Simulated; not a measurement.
# The 2H-WSSe bilayer (2H stacking) under a gate, part 3 of 3

Wanted: Fermi level and gate voltage of the 2H-WSSe bilayer (2H stacking) as it is charged.

Plane-wave DFT, PBE-D3(BJ), built-in PAW.

So far. Step 9 (Gated layer, added electrons -3×10¹³ per cm², start …): Against the uncharged case this takes -2.72 V.

### 10. Gated layer, added electrons -6×10¹³ per cm²

Input file input.yaml:

```yaml
crystal:
  lattice:
    - [3.2182606269, 0.0, 0.0]
    - [-1.6091303135, 2.7870954589, 0.0]
    - [0.0, 0.0, 49.8011797116]
  atoms:
    - { symbol: Se, position: [0.3333333333, 0.6666666667, 0.4046088891] }
    - { symbol: W, position: [0.0, 0.0, 0.4391213621] }
    - { symbol: S, position: [0.3333333333, 0.6666666667, 0.470077741] }
    - { symbol: Se, position: [0.0, 0.0, 0.5299035754] }
    - { symbol: W, position: [0.3333333333, 0.6666666667, 0.5643994067] }
    - { symbol: S, position: [0.0, 0.0, 0.5953911109] }
  periodic: [true, true, false]
  symmetry: { detect: true }
total_charge: 0.053818
kpoints:
  mp_grid: { grid: [54, 54, 1] }
  band_path:
    path: [[0, 0, 0], [0.5, 0, 0], [0.33333333, 0.33333333, 0], [0, 0, 0]]
    npoints: 16
hamiltonian:
  xc: pbe
  dispersion: d3bj
scf:
  occupations: { method: fermi_dirac, width: 0.02585 }
  convergence: { dr2_threshold: 1.0e-10 }
output:
  forces: true
  eigenvalues: true
  dos: { projected: true, e_range: [-3, 3], de: 0.01 }
  write_potential: true
  write_density: true
  volumetric_format: npy
  elf: true
external_charges:
  - { charge: 0, barrier: 10, axis: 3, height: 33.151, sigma: 0.25 }
  - { charge: -0.053818, axis: 3, height: 34.651, sigma: 0.5 }
```

Launch:

```
> dft run input.yaml --threads 4 --pin off --max-ram 16384MiB --backend cpu --events-out ev --progress --plain --runs-dir out
```

Numbers of over 12 decimals in the logs are rounded to 6 here.

What it wrote:

```text
[...]
Crystal: 6 atoms, lattice volume = 446.697 Å³
Basis set: ecut = 420 eV, 8879 PW (Γ), exchange–correlation on 48×48×720 points (8 copies of the dense FFT grid, shifted against one another)
Bands: 44, of which v1, the nominal top of the filled ones, is band 36 counted from 1 (35 counted from 0)
Symmetry: 6 space group operations
[...]
k-points: 271 of 2916 (time reversal used)
[...]
--- Band table (eV; the first three rows and the last of 271) ---
  k-point 0: bands = [... 32 lower, -8.4153, -8.4153, -7.8123, -7.0880, -5.0008, -5.0008, -4.7374, -4.7374, ... 4 higher]
  k-point 1: bands = [... 32 lower, -8.4239, -8.4219, -7.8101, -7.0939, -5.0065, -4.9935, -4.7626, -4.7410, ... 4 higher]
  k-point 2: bands = [... 32 lower, -8.4492, -8.4401, -7.8054, -7.1116, -5.0228, -4.9743, -4.8329, -4.7494, ... 4 higher]
  k-point 270: bands = [... 32 lower, -10.1552, -9.5144, -7.9696, -7.2099, -6.1352, -5.3814, -5.0375, -4.1734, ... 4 higher]
[key lines of the parts left out:]
SCF converged after 19 iterations
Free energy (F): -33517.854654 eV
Fermi energy:    -7.200663 eV
```

The job ended after 5.3 min (4 threads of Arm Neoverse V1, shared host; peak memory 3.4 GiB).

The density of states has structure finer than the step of the table below, so its rows give means over 0.1 eV, whole bins alone (the curve runs from -3 to 1.99 eV). Peaks (eV: height): -2.95: 11.3, -2.52: 6.30, -2.43: 5.90, -2.20: 9.18, -1.95: 9.19, -1.45: 9.03, 1.78: 8.41.

Density of states against energy, zero at the Fermi level; means over each step:

```csv
energy (eV),density of states (states/eV a cell)
-2.9,6.88
-2.8,4.70
-2.7,4.58
-2.6,5.29
-2.5,5.26
-2.4,4.67
-2.3,4.33
-2.2,6.47
-2.1,5.46
-2.0,5.92
-1.9,4.77
-1.8,4.20
-1.7,4.81
-1.6,4.09
-1.5,6.12
-1.4,6.50
-1.3,4.72
-1.2,2.69
-1.1,2.18
-1.0,2.19
-0.9,2.29
-0.8,2.77
-0.7,4.46
-0.6,3.57
-0.5,2.29
-0.4,1.88
-0.3,1.45
-0.2,1.14
-0.1,0.940
0.0,0.592
0.1,0.274
0.2,0
0.3,0
0.4,0
0.5,0
0.6,0
0.7,0
0.8,0
0.9,0
1.0,0.627
1.1,1.81
1.2,2.31
1.3,3.11
1.4,2.76
1.5,2.40
1.6,1.74
1.7,1.83
1.8,6.20
1.9,6.31
```

Against the uncharged case this takes -4.96 V.

### 11. Gated layer, added electrons -10×10¹³ per cm²

input.yaml: that of step 10 with these lines changed.

```diff
@@ -14,3 +14,3 @@
   symmetry: { detect: true }
-total_charge: 0.053818
+total_charge: 0.089696
 kpoints:
@@ -36,2 +36,2 @@
   - { charge: 0, barrier: 10, axis: 3, height: 33.151, sigma: 0.25 }
-  - { charge: -0.053818, axis: 3, height: 34.651, sigma: 0.5 }
+  - { charge: -0.089696, axis: 3, height: 34.651, sigma: 0.5 }
```

What it wrote:

```text
[...]
Crystal: 6 atoms, lattice volume = 446.697 Å³
Basis set: ecut = 420 eV, 8879 PW (Γ), exchange–correlation on 48×48×720 points (8 copies of the dense FFT grid, shifted against one another)
Bands: 44, of which v1, the nominal top of the filled ones, is band 36 counted from 1 (35 counted from 0)
Symmetry: 6 space group operations
[...]
k-points: 271 of 2916 (time reversal used)
[...]
--- Band table (eV; the first three rows and the last of 271) ---
  k-point 0: bands = [... 32 lower, -9.8887, -9.8887, -9.2652, -8.5298, -6.4890, -6.4890, -6.2255, -6.2255, ... 4 higher]
  k-point 1: bands = [... 32 lower, -9.8973, -9.8954, -9.2632, -8.5356, -6.4947, -6.4817, -6.2507, -6.2292, ... 4 higher]
  k-point 2: bands = [... 32 lower, -9.9228, -9.9141, -9.2592, -8.5527, -6.5110, -6.4625, -6.3210, -6.2375, ... 4 higher]
  k-point 270: bands = [... 32 lower, -11.6263, -10.9440, -9.4578, -8.6811, -7.6234, -6.8598, -6.5210, -5.6613, ... 4 higher]
[key lines of the parts left out:]
SCF converged after 20 iterations
Free energy (F): -33517.452324 eV
Fermi energy:    -8.701875 eV
```

The job ended after 6 min (4 threads; peak memory 3.4 GiB; 24 min of CPU time).

Against the uncharged case this takes -7.95 V.

### 12. The series together

This step: plane-wave DFT, PBE-D3(BJ), built-in PAW; charging by gates.

The potential behind each gate is read from every run and counted from the uncharged case.

Voltage on the gate against the layer's Fermi level, from the uncharged case. Gate voltage against added electrons:

```csv
added electrons (10¹³ per cm²),gate voltage (V)
-10.00,-7.95
-6.00,-4.96
-3.00,-2.72
-1.00,-1.22
0.00,0
1.00,1.33
3.00,2.99
6.00,5.29
10.00,8.15
```

Charge step over voltage step between neighbouring densities. Table of total capacitance by added electrons:

```csv
added electrons (10¹³ per cm²),total capacitance (µF/cm²)
-8.00,2.14
-4.50,2.15
-2.00,2.13
-0.50,1.31
0.50,1.21
2.00,1.93
4.50,2.09
8.00,2.24
```

Work function of the face away from the gate. The work function of the far face by added electrons:

```csv
added electrons (1e13 /cm²),work function of the far face (eV)
-10.00,4.29
-6.00,4.27
-3.00,4.27
-1.00,4.27
0.00,3.80
1.00,3.35
3.00,3.37
6.00,3.42
10.00,3.48
```

By hand: 10¹³ electrons per cm² are 0.001 e/Å², which by Gauss's law end a field of 0.181 V/Å. At 10×10¹³ holes per cm² the field towards a gate is 1.810 V/Å, which over the 5 Å from the outer atoms would drop 9.05 V; the run needs 7.95 V.

### 13. The same run with other settings

This step: plane-wave DFT, PBE-D3(BJ), built-in PAW.

A run with a changed input: it repeats the earlier run at 1 × 10¹³ added electrons per cm² with accuracy to medium and kpoints.mp_grid.shift to [0.5, 0.5, 0.0].

input.yaml, the sections that differ from step 11:

```yaml
total_charge: -0.00897
kpoints:
  mp_grid: { grid: [54, 54, 1], shift: [0.5, 0.5, 0.0] }
output:
  forces: true
  eigenvalues: true
  write_potential: true
  write_density: true
  volumetric_format: npy
external_charges:
  - { charge: 0, barrier: 10, axis: 3, height: 33.151, sigma: 0.25 }
  - { charge: 0.00897, axis: 3, height: 34.651, sigma: 0.5 }
accuracy: medium
# crystal, hamiltonian, scf: as in step 11
```

What it wrote:

```text
Warning: crystal.symmetry: narrowed to the stabiliser of the k-point mesh — unitary ops 6 → 2; excluded 4 operations that carry a point of the 54×54×1 mesh (shift [0.5, 0.5, 0]) off the mesh (the run samples exactly the mesh kpoints.mp_grid names, as under crystal.symmetry.detect: false, and its converged state has the mesh's symmetry, not the crystal's; ε∞, the Born charges and the force constants of a linear response (`dielectric:` by the response, `phonons.method: dfpt`) are averaged over those of the crystal's operations that the state keeps within a tolerance, where `mesh_tensors`, `unaveraged_element` or `gamma_mean_max_change_ev_ang2` stands beside them; [rest of the remark cut]
[...]
Crystal: 6 atoms, lattice volume = 446.697 Å³
Basis set: ecut = 420 eV, 8879 PW (Γ), exchange–correlation on 48×48×720 points (8 copies of the dense FFT grid, shifted against one another)
Bands: 44, of which v1, the nominal top of the filled ones, is band 36 counted from 1 (35 counted from 0)
Symmetry: 2 space group operations
k-points: 756 of 2916 (time reversal used)
[...]
SCF iter   1: F=—  HF=-33518.986999 eV  |F-HF|=—  |Δ(HF+E_count)|=         —  Δρ=2.01e-2  dr2=2.87e0  ethr=3.10e-3  ⟨swp⟩=19.1  Hψ=244169  notcnv=0
[...]
SCF iter  16: F=-33518.309300 eV  HF=-33518.309300 eV  |F-HF|=5.24e-10  |Δ(HF+E_count)|=  2.26e-10  Δρ=3.85e-8  dr2=1.04e-11  ethr=1.00e-12  ⟨swp⟩=10.4  Hψ=233110  notcnv=0
SCF 1 converged in 16 iterations: F = -33518.309300 eV  dr2 = 1.04e-11
[...]
SCF converged after 16 iterations
Free energy (F): -33518.309300 eV
[...]
Internal energy: -33518.308502 eV  (E = F + TS)
E sigma→0 (E₀):  -33518.308901 eV
Entropy (-TS):   -0.000798 eV (-0.133 meV/atom)
Fermi energy:    -3.591831 eV
[...]
--- Forces (eV/Å), atoms and charges each counted from 1 ---
  atom   1  Se     0.00000012    -0.00000007    -0.01152900
  atom   2  W     -0.00000008     0.00000005     0.01275981
  atom   3  S     -0.00000002     0.00000001    -0.00241730
  atom   4  Se    -0.00000012     0.00000007    -0.00642490
  atom   5  W      0.00000008    -0.00000005     0.01240739
  atom   6  S      0.00000003    -0.00000002    -0.00873255
  external charge   1     0.00000000     0.00000000     0.00474888
  external charge   2     0.00000000     0.00000000    -0.00081137
  max |Σ_I F_I| component, the external charges' with the atoms': 9.66e-7 eV/Å
--- Band table (eV; the first three rows and the last of 756) ---
  k-point 0: bands = [... 32 lower, -5.9843, -5.9807, -5.3023, -4.6502, -2.3385, -2.3290, -2.0827, -2.0664, ... 4 higher]
  k-point 1: bands = [... 32 lower, -6.0056, -5.9894, -5.2986, -4.6668, -2.3521, -2.3131, -2.1422, -2.0735, ... 4 higher]
  k-point 2: bands = [... 32 lower, -6.0424, -6.0035, -5.2951, -4.6970, -2.3755, -2.2936, -2.2366, -2.0784, ... 4 higher]
  k-point 755: bands = [... 32 lower, -6.2552, -6.2492, -5.7205, -5.7110, -2.5323, -2.2767, -2.0157, -1.7038, ... 4 higher]
```

It took 14 min on 4 threads; peak memory 7.9 GiB.

Numbers from this step:

| Property | Result |
| --- | --- |
| energy at zero smearing | -33518.3089 eV |
| potential beyond the upper barrier and gate, less the barrier, from the Fermi level | 3.837 eV |

```csv
quantity,this run,earlier run,difference
"potential beyond the upper barrier and gate, less the barrier, from the Fermi level (eV)",3.837,3.837,5.6e-5
```

Nothing in the table moves by 0.01 in its unit.

### 14. Varying the input

An input spoilt on purpose, to show how the run answers: it repeats the earlier run at 1 × 10¹³ added electrons per cm² with crystal.atoms[0].spin to 2.0, and scf.max_iter set to 75.

input.yaml, the sections that differ from step 13:

```yaml
crystal:
  lattice:
    - [3.2182606269, 0.0, 0.0]
    - [-1.6091303135, 2.7870954589, 0.0]
    - [0.0, 0.0, 49.8011797116]
  atoms:
    - { symbol: Se, position: [0.3333333333, 0.6666666667, 0.4046088891], spin: 2.0 }
    - { symbol: W, position: [0.0, 0.0, 0.4391213621] }
    - { symbol: S, position: [0.3333333333, 0.6666666667, 0.470077741] }
    - { symbol: Se, position: [0.0, 0.0, 0.5299035754] }
    - { symbol: W, position: [0.3333333333, 0.6666666667, 0.5643994067] }
    - { symbol: S, position: [0.0, 0.0, 0.5953911109] }
  periodic: [true, true, false]
  symmetry: { detect: true }
kpoints:
  mp_grid: { grid: [54, 54, 1] }
scf:
  occupations: { method: fermi_dirac, width: 0.02585 }
  convergence: { dr2_threshold: 1.0e-10 }
  max_iter: 75
# total_charge, hamiltonian, output, external_charges: as in step 13
# accuracy: removed
```

What it wrote:

```text
Error: inconsistent input (magnetization.spin_polarized): false but per-atom `spin:`, `per_species`, `initial_magnetization`, `magnetic_field`, or `spin_locking` is set
```

Elapsed: 0.02 s, on 4 threads; peak memory 0.034 GiB.

The input was rejected at the start.

The program's message: “Error: inconsistent input (magnetization.spin_polarized): false but per-atom `spin:`, `per_species`, `initial_magnetization`, `magnetic_field`, or `spin_locking` is set”

The fault put into the input: a moment without spin polarisation.

### 15. What came out

```yaml
gap_with_uncharged_gates: 1.01 eV
gate_voltage_at_10x1e13_holes_per_cm2: -7.95 V
gate_voltage_at_10x1e13_electrons_per_cm2: +8.15 V
total_capacitance_near_8x1e13_holes_per_cm2: 2.14 µF/cm²
```

In words: Putting 10×10¹³ holes per cm² on the layer takes -7.95 V on the gate; how far the Fermi level moves against the bands is taken for single layers without spin and with an even electron count alone. Between the first holes and the first electrons the voltage runs over 2.55 V: the drop across the plates for that charge, plus the way of the Fermi level through the region of the 1.01 eV gap. The zero of the voltage lies where the smearing puts the uncharged Fermi level. Plates 5 Å apart would give 1.77 µF/cm² in vacuum; the computed total runs from 1.2 to 2.24 µF/cm². A value over that of the plates means that the screening charge has its centre outside the outer atoms; a low density of states works the other way. Few carriers sample few k-points, so the slopes at the lowest densities depend on the mesh and on the temperature. The gates are charged sheets behind model barriers, not atoms. Spin-orbit coupling is left out, which matters for the bands of elements this heavy.

[Logs are printed without paths, hosts, clocks, repeated set-up lines and the standing remarks that a program may print on its own settings, such as how far it seeks lower states.]

[Hosts, paths, dates, database ids (printed as entryN), source tags and the programs' standing remarks are cut or masked in the printed files.]

[Maps of the electrostatic potential energy from the program leave out the sawtooth potential of an applied field or a dipole correction, so their vacuum need not be flat; planar profiles and work functions include it.]

[The density of states shown here was stored with 400 of the rows of the run's finer table, so its peaks can read low, often by over a quarter, or be missed, and its means over a window can be off by a tenth or more.]
